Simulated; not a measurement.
## Optical response of NaI

What colour and refractive index does NaI have at this level of theory?

Calculated with an electronic-structure code; DFT, PBE, plane-wave PAW, default files, scalar-relativistic, independent-particle optical response without local fields.

### Step 1. The structure

It takes space group Fm-3m (No. 225, cubic). The conventional cell has a = 6.473 Å, b = 6.473 Å, c = 6.473 Å, α = 90.00°, β = 90.00°, γ = 90.00°. Nearest to I lie 6 Na at 3.24 Å. Nearest to Na lie 6 I at 3.24 Å. Farther neighbours and most contacts between anions are not listed.

As a file:

```cif
data_structure
_symmetry_space_group_name_H-M 'Fm-3m'
_symmetry_Int_Tables_number 225
_cell_length_a 6.4728
_cell_length_b 6.4728
_cell_length_c 6.4728
_cell_angle_alpha 90.000
_cell_angle_beta 90.000
_cell_angle_gamma 90.000
_cell_volume 271.19
loop_
_atom_site_label
_atom_site_type_symbol
_atom_site_symmetry_multiplicity
_atom_site_Wyckoff_symbol
_atom_site_fract_x
_atom_site_fract_y
_atom_site_fract_z
_atom_site_occupancy
I1 I 4 b 0.50000 0.00000 0.00000 1
Na1 Na 4 a 0.00000 0.00000 0.00000 1
```

### Step 2. Ground state and bands

The self-consistent density comes first; it also tells whether there is a gap, which decides the occupations and the need for a Drude term.

This step: DFT, PBE, plane-wave PAW, default files, scalar-relativistic, ground state.

The input, input.yaml:

```yaml
crystal:
  lattice:
    - [0.0, 3.2364, 3.2364]
    - [3.2364, 0.0, 3.2364]
    - [3.2364, 3.2364, 0.0]
  atoms:
    - { symbol: I, position: [0.5, 0.5, 0.5] }
    - { symbol: Na, position: [0.0, 0.0, 0.0] }
kpoints:
  mp_grid: { grid: [6, 6, 6] }
  band_path:
    path:
      - [[0.0, 0.0, 0.0], [0.5, 0.0, 0.5], [0.5, 0.25, 0.75], [0.375, 0.375, 0.75], [0.0, 0.0, 0.0], [0.5, 0.5, 0.5], [0.625, 0.25, 0.625], [0.5, 0.25, 0.75], [0.5, 0.5, 0.5], [0.375, 0.375, 0.75]]
      - [[0.625, 0.25, 0.625], [0.5, 0.0, 0.5]]
    npoints: 6
scf:
  occupations: { method: fermi_dirac, width: 0.05 }
  n_extra_bands: 6
hamiltonian:
  xc: pbe
  pseudopotentials: { kind: paw }
output:
  forces: true
  stress: true
  populations: true
  write_bands: true
  write_density: true
  write_potential: true
  elf: true
  volumetric_format: npy
```

Started as:

```bash
dft run input.yaml --threads 4 --pin off --max-ram 8192MiB --backend cpu --events-out ev --progress --plain --runs-dir out
```

Numbers of over 12 decimals in the logs are rounded to 6 here.

Output:

```text
scf.n_extra_bands = 6 over 13 filled bands (N_el = 26.0): the run solves 19 bands
Engine: dft, aarch64-unknown-linux-gnu
Pseudopotentials: kind: paw
Pseudopotential: I, paw, valence charge 17, recommended cutoff 420 eV (normal), I.paw
Pseudopotential: Na, paw, valence charge 9, recommended cutoff 420 eV (normal), Na.paw
Functional definition: PBE
  parameter kappa = 0.804
  parameter beta = 0.066725
  exchange = pbe_x(kappa = kappa, mu = beta*pi^2/3)
  correlation = pbe_c(beta = beta)
Crystal: 2 atoms, lattice volume = 67.798 Å³
Basis set: ecut = 420 eV, 1363 PW (Γ), exchange–correlation on 64×64×64 points (8 copies of the dense FFT grid, shifted against one another)
Bands: 19, of which v1, the nominal top of the filled ones, is band 13 counted from 1 (12 counted from 0)
Symmetry: 48 space group operations
Space group: Fm-3m (ITA 225), of the structure as read, at distance tolerance 4.1e-5 Å
k-points: 16 of 216
Non-local potential: I, projectors of the file, l = 0: 2, l = 1: 2, l = 2: 2, l = 3: 2
Non-local potential: Na, projectors of the file, l = 0: 3, l = 1: 2, l = 2: 1
PAW form: soft (Blöchl's): semilocal exchange-correlation on the pseudo side does not see the compensation charge
PAW one-centre angular grid: I, 590 points (default); XC on 64 Gauss nodes
PAW one-centre angular grid: Na, 110 points (default); XC on 64 Gauss nodes
Initial density: superposition of atomic densities (neutral atoms: chi_scale 0, normalization atom), corrected by the library's trained network
Initial wavefunctions: pseudopotential atomic-orbital guess
Functional: x = pbe(κ = 0.804, μ = 0.219515), c = pbe(β = 0.066725)
SCF iter   1: F=—  HF=-9001.882578 eV  |F-HF|=—  |Δ(HF+E_count)|=         —  Δρ=5.51e-4  dr2=4.60e-4  ethr=1.77e-3  ⟨swp⟩=6.0  Hψ=1618  notcnv=0
preconditioner: auto → none  [insulator: Δε(μ)=3.642 eV  Ē_g=11.805 eV  σ=0.050 eV  W_gap=1.00  n_scr=14 (ndim 8)  ℏωp=12.8 eV  f_vac=0.068  D(μ)=0.00/eV (n_scr^D=0)  ε∞_Penn≈2.2]
SCF iter   2: F=—  HF=-9001.882910 eV  |F-HF|=—  |Δ(HF+E_count)|=   3.31e-4  Δρ=8.12e-4  dr2=1.08e-3  ethr=1.77e-6  ⟨swp⟩=2.7  Hψ=711  notcnv=0  defer=4
SCF iter   3: F=—  HF=-9001.882651 eV  |F-HF|=—  |Δ(HF+E_count)|=   2.59e-4  Δρ=4.89e-4  dr2=3.93e-4  ethr=1.77e-6  ⟨swp⟩=2.1  Hψ=343  notcnv=0  defer=4
SCF iter   4: F=—  HF=-9001.882552 eV  |F-HF|=—  |Δ(HF+E_count)|=   9.88e-5  Δρ=1.76e-4  dr2=4.84e-5  ethr=1.51e-6  ⟨swp⟩=2.0  Hψ=341  notcnv=0  defer=4
SCF iter   5: F=—  HF=-9001.882580 eV  |F-HF|=—  |Δ(HF+E_count)|=   2.87e-5  Δρ=3.95e-5  dr2=2.52e-6  ethr=1.86e-7  ⟨swp⟩=2.4  Hψ=443  notcnv=0  defer=4
SCF iter   6: F=—  HF=-9001.882580 eV  |F-HF|=—  |Δ(HF+E_count)|=   8.42e-7  Δρ=1.91e-5  dr2=5.63e-7  ethr=9.68e-9  ⟨swp⟩=2.6  Hψ=405  notcnv=0  defer=4
SCF iter   7: F=—  HF=-9001.882579 eV  |F-HF|=—  |Δ(HF+E_count)|=   1.42e-7  Δρ=1.12e-5  dr2=2.09e-7  ethr=2.17e-9  ⟨swp⟩=1.1  Hψ=282  notcnv=0  defer=4
SCF iter   8: F=-9001.882579 eV  HF=-9001.882579 eV  |F-HF|=4.31e-9  |Δ(HF+E_count)|=   6.76e-8  Δρ=2.09e-6  dr2=5.65e-9  ethr=3.85e-10  ⟨swp⟩=12.2  Hψ=1937  notcnv=0
SCF 1 converged in 8 iterations: F = -9001.882579 eV  dr2 = 5.65e-9
  greatest PAW one-centre occupation: 0.999 electrons in one spin orbital (limit 2), on the Na atom at site 1 (counted from 0), in its partial waves of l = 0
NSCF: frozen V_eff on 62 k-points
SCF converged after 8 iterations
Free energy (F): -9001.882579 eV
Harris-Foulkes:  -9001.882579 eV  (|F-HF|=4.31e-9)
Internal energy: -9001.882579 eV  (E = F + TS)
E sigma→0 (E₀):  -9001.882579 eV
Fermi energy:    4.908204 eV
--- Per-component energies (eV) ---
  E_band       = -614.424557
  E_kinetic    = 309.814422
  E_local      = -3350.236106  (includes V_loc(G=0)·N_el)
  E_nonlocal   = 24.969279
  E_hartree    = 1519.075309
  E_xc         = -167.305587
  E_vxc        = -179.044318  (∫ρ·V_xc dr)
  E_paw        = -5080.349738  (= ΣΔE_a)
  E_vpaw       = -458.074192  (= ΣTr[D̂ρ^β])
  E_aug_tail   = -0.000041  (compensation charges beyond the density's cutoff)
  E_ewald      = -2257.850118
  E_smearing   = -0.000000  (= −TS)
  E_closure    = 0.000000  (closes the sum)
  Σ components = -9001.882579   (vs F -9001.882579, Δ=0.00e0)
--- Forces (eV/Å), atoms counted from 1 ---
  atom   1  I      0.00000000    -0.00000000    -0.00000000
  atom   2  Na    -0.00000000     0.00000000    -0.00000000
  max |Σ_I F_I| component: 7.69e-29 eV/Å
--- Stress (GPa, compression-positive) ---
        0.419556       0.000000      -0.000000
       -0.000000       0.419556      -0.000000
       -0.000000       0.000000       0.419556
  P = ⅓ Tr σ = 0.4196 GPa (4.196 kbar)
--- Band table (eV; the first three rows and the last of 16) ---
  k-point 0: bands = [... 9 lower, -7.9833, 3.0332, 3.0332, 3.0332, 6.6774, 10.9946, 10.9946, 10.9946, ... 2 higher]
  k-point 1: bands = [... 9 lower, -7.9097, 2.3013, 2.9583, 2.9583, 7.4882, 10.5010, 11.1837, 11.1837, ... 2 higher]
  k-point 2: bands = [... 9 lower, -7.7539, 1.2740, 2.8183, 2.8183, 8.1410, 10.7586, 10.7586, 11.0382, ... 2 higher]
  k-point 15: bands = [... 9 lower, -7.5877, 1.3665, 1.9305, 2.1475, 8.3968, 9.5482, 11.6150, 11.6744, ... 2 higher]
--- Löwdin populations: 2 sites ---
  site symbol       q [e]
     0      I     17.5937
     1     Na      8.3659
  spilling = 0.001554 (of n_electrons = 26.000000)
```

Run time: 1.3 s. Hardware: 4 threads of Arm Neoverse V2, shared host; peak memory 0.33 GiB; 3.3 s of CPU time.

The column dr2 measures how far the density is from self-consistency, as an energy; F and HF (Harris–Foulkes) agree once it is small.

Read-outs, printed or worked out from the files:

| Item | Value |
| --- | --- |
| free energy | -9001.8826 eV |
| Fermi energy | 4.908 eV |
| gap by band count | 3.644 eV |
| electrons | 26 |
| symmetry operations | 48 |
| pressure | 0.4196 GPa |
| gap on the k-mesh | 3.644 eV |
| volume | 67.80 Å³ |
| gap on the path | 3.644 eV |
| least direct gap on the path | 3.644 eV |

There is a gap, 3.64 eV on the path, so no carriers' term is needed. The cell is left with a pressure of 0.4 GPa, as it stands unrelaxed at this level.

The electronic bands at the labelled points (eV, zero at the Fermi level; v1 is the highest filled band, c1 the lowest empty one):

```tsv
point	v3	v2	v1	c1	c2	c3	c4
Γ	-1.88	-1.88	-1.88	1.77	6.09	6.09	6.09
halfway	-3.09	-2.28	-2.28	3.41	4.49	5.72	7.37
X	-3.77	-2.62	-2.62	2.63	3.69	8.00	9.42
halfway	-3.64	-2.84	-2.71	3.15	4.25	7.21	7.42
W	-3.28	-3.28	-2.81	3.96	5.62	5.62	6.05
halfway	-3.45	-3.20	-2.63	3.65	4.96	6.42	6.60
K	-3.51	-3.21	-2.47	3.35	4.82	6.83	7.37
halfway	-3.29	-2.46	-2.03	3.77	5.27	5.51	6.31
Γ	-1.88	-1.88	-1.88	1.77	6.09	6.09	6.09
halfway	-3.16	-2.02	-2.02	3.06	5.64	6.12	6.12
L	-4.05	-2.16	-2.16	3.23	5.59	5.59	6.86
halfway	-3.84	-2.69	-2.28	3.90	4.78	6.20	6.60
U	-3.51	-3.21	-2.47	3.35	4.82	6.83	7.37
halfway	-3.45	-3.20	-2.63	3.65	4.96	6.42	6.60
W	-3.28	-3.28	-2.81	3.96	5.62	5.62	6.05
halfway	-3.78	-2.79	-2.36	4.27	4.43	6.42	6.42
L	-4.05	-2.16	-2.16	3.23	5.59	5.59	6.86
halfway	-3.84	-2.69	-2.28	3.90	4.78	6.20	6.60
K	-3.51	-3.21	-2.47	3.35	4.82	6.83	7.37
jump to U	-3.51	-3.21	-2.47	3.35	4.82	6.83	7.37
halfway	-3.71	-2.82	-2.58	2.87	4.00	7.61	8.36
X	-3.77	-2.62	-2.62	2.63	3.69	8.00	9.42
```

The electronic bands as a text plot (rows in eV, shown from -4.1 to 7.4 only):

```
    7.2 | +  +          ++   ++ ++  ++    +   ++       + +   ++
    6.7 |  ++       +  ++++    +        ++ ++++++   + + + ++++
    6.2 |++++ ++     +++  ++++++++++++++    ++   ++++++    ++
    5.7 | +  +        +    ++++ ++ +++++++++      ++   ++++
    5.3 |  ++        ++   +  +++          +   +  + +   + +
    4.8 |           +  +++ ++              +++ ++   + +   ++++
    4.3 |    +             ++                       ++        +
    3.8 |     ++++++ +++  +  ++            +++   +++  +   +++  ++
    3.3 |    +++    +   ++             ++++   +++      +++   ++
    2.9 |  ++   + ++           +      +                        ++
    2.4 |        +                  ++
    1.9 |++                     ++++
    1.4 |
    1.0 |
    0.5 |
    0.0 |
   -0.5 |
   -0.9 |
   -1.4 |
   -1.9 |****                ************
   -2.4 |  *******      **********  **   ********   *************
   -2.9 |    *    ******   **  *            **   *****     ** ***
   -3.3 |     **    ***********       *       ******         *
   -3.8 |       ****                   *******      ********* ***
         Γ       X    W  K        Γ      L     U  W     L   K|U X
```

ELF in the ac plane of the conventional cell at fractional y = 0.000, with atoms of I and Na within 0.2 Å of it. It is the smooth field of the valence electrons, not physical close to the nuclei.

Ten even steps from '_' (0.02) to '@' (0.77), each cell a mean:
```
++##--__**@@%%**----==%%@@%%::..****
**==____++@@@@%%****##%%@@##..__--**
..______::##@@@@%%%%@@@@%%==______..
::::..____--##@@@@@@@@%%++..____..::
%%%%**--____::++****++==..__..==##%%
@@@@@@##--________________..++%%@@@@
##%%@@@@**..____----::____==%%@@%%%%
==**%%@@%%::__==##****::__++@@@@##==
====##@@%%::..**++==**--__**@@%%**--
--==%%@@%%::..****++##--__**@@%%**--
**##%%@@##..__--****==____++@@@@%%**
%%@@@@%%==______....______::##@@@@%%
@@@@%%++..____..::::::..____--##@@@@
**++==..__..==##%%%%%%**--____::++**
________..++%%@@@@@@@@@@##--________
--::____==%%@@%%%%##%%@@@@**..____--
****::__++@@@@##====**%%@@%%::__==##
==**--__**@@%%**--====##@@%%::..**++
```

Valence density in the ac plane of the conventional cell at fractional y = 0.000, with atoms of I and Na within 0.2 Å of it. It is the smooth field of the valence electrons, not physical close to the nuclei.

Ten steps, logarithmic in the rise over the least value, from '0' (0 e/Å³) to '9' (17 e/Å³), each cell a mean:
```
972001369974210048
530001246653100014
100000123332100000
000000011111000000
110000000000000001
221000000000000112
432100002210001234
863210037751001357
984210159972001369
974210048972001369
653100014530001246
332100000100000123
111000000000000011
000000001110000000
000000112221000000
210001234432100002
751001357863210037
972001369984210159
```

(Part 1 of 2 ends here.)

[Logs are printed without paths, hosts, clocks, repeated set-up lines and the standing remarks that a program may print on its own settings, such as how far it seeks lower states.]

[Hosts, paths, dates, database ids (printed as entryN), source tags and the programs' standing remarks are cut or masked in the printed files.]
